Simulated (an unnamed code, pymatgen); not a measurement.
# GeCBr: calculated diffraction lines

Space group Pmmn (no. 59, origin choice 1), a = 3.3880 Å, b = 3.8636 Å, c = 9.0041 Å.

```csv
site,atom,x,y,z
2a,Br,0,0,0.6752
2b,Ge,1/2,0,0.8927
2a,C,0,0,0.0353
```

The structure is made up (other elements in a known structure type) and was relaxed with DFT (r2SCAN) in that symmetry; it need not be stable.

Predict the lines for Mo Kα1 X-rays, λ = 0.7093 Å, 0° to 25° (all lines), with isotropic B of 0.34 Å² (Br), 0.41 Å² (Ge) and 0.64 Å² (C).

```
2θ (°)   d (Å)      I  hkl
 4.515  9.0041   35.9  001
 9.036  4.5020    2.7  002
11.465  3.5505  100.0  011
12.843  3.1709    3.1  101
13.572  3.0014    7.7  003
13.895  2.9319    0.0  012
15.056  2.7071   75.0  102
16.006  2.5473    0.9  110
16.639  2.4511   40.6  111
17.211  2.3702    5.9  013
18.130  2.2510    8.2  004
18.166  2.2466   16.3  103
18.410  2.2170   13.1  112
21.012  1.9450   15.2  014
21.044  1.9421   41.3  113
21.158  1.9318   19.3  020
21.645  1.8888    1.2  021
21.807  1.8749    1.9  104
22.716  1.8008    9.2  005
23.048  1.7753    0.6  022
24.170  1.6940   12.8  200
24.274  1.6868    4.3  114
24.600  1.6648    0.8  201
24.828  1.6497    1.0  121
```

The strongest lines are 011 at 11.46°, 102 at 15.06° and 113 at 21.04°. Calculated with pymatgen: kinematic powder X-ray diffraction, neutral independent atoms without anomalous dispersion, Lorentz-polarisation factor of an unpolarised beam without monochromator.

Intensity goes as |F|² × multiplicity × Lorentz-polarisation factor, with F = Σ f exp(−B s²) × Σ exp 2πi(hx + ky + lz) over the elements, s = sin θ/λ (f in electrons):

| hkl | s (Å⁻¹) | Br: f·T × phase sum | Ge: f·T × phase sum | C: f·T × phase sum | abs F | m | LP | I |
| --- | --- | --- | --- | --- | --- | --- | --- | --- |
| 011 | 0.141 | 30.33 × (0.00-1.78i) | 27.65 × (0.00-1.25i) | 4.40 × (0.00+0.44i) | 86.7 | 4 | 197.5 | 100.0 |
| 102 | 0.185 | 28.12 × (0.00+1.62i) | 25.80 × (0.00+1.95i) | 3.70 × (0.00+0.86i) | 98.9 | 4 | 113.6 | 74.9 |
| 111 | 0.204 | 27.19 × (-0.91) | 25.01 × (-1.56) | 3.42 × (1.95) | 57.1 | 8 | 92.6 | 40.6 |

For 011, |F| is 69 % of what all atoms in phase would give; for 111 it is 51 %.

Q: Which lines appear with neutrons of λ = 1.594 Å between 0° and 60°, and how strong are they (lines of intensity 2 or more; isotropic B of 0.95 Å² (Br), 1.25 Å² (Ge) and 2.02 Å² (C))?

```csv
2θ (°),d (Å),I,hkl
10.156,9.0041,100.0,001
20.394,4.5020,3.6,002
25.944,3.5505,30.4,011
30.799,3.0014,7.8,003
34.245,2.7071,48.5,102
36.466,2.5473,4.2,110
37.951,2.4511,3.1,111
41.558,2.2466,19.0,103
48.381,1.9450,2.5,014
48.457,1.9421,42.9,113
48.733,1.9318,20.6,020
49.917,1.8888,7.5,021
52.537,1.8008,4.0,005
56.132,1.6940,15.5,200
56.393,1.6868,11.3,114
57.207,1.6648,5.6,201
58.457,1.6322,9.5,015
58.766,1.6244,4.2,023
```

The strongest lines are 001 at 10.16°, 102 at 34.24° and 113 at 48.46°. Calculated with pymatgen: kinematic powder neutron diffraction, constant wavelength, bound coherent scattering lengths of natural elements, Lorentz factor 1/(sin² θ cos θ), nuclear scattering alone.

Scattering powers: Br Z = 35, b = 6.795 fm, Ge Z = 32, b = 8.185 fm and C Z = 6, b = 6.646 fm.

What the underlying runs cost (GeCBr), all on 4 threads of Arm Neoverse V2, shared host:

| program | run | level | atoms | k-mesh | cutoff | wall time |
| --- | --- | --- | --- | --- | --- | --- |
| pymatgen | X-ray powder pattern | – | – | – | – | 1.2 s |
| pymatgen | neutron powder pattern | – | – | – | – | 1.2 s |
| unnamed code | cell relaxation | r2SCAN | 6 | 8×6×4 | 500 eV | 57 s |

[Logs are printed without paths, hosts, clocks, repeated set-up lines and the standing remarks that a program may print on its own settings, such as how far it seeks lower states.]

[A formula made up here can match a known compound.]
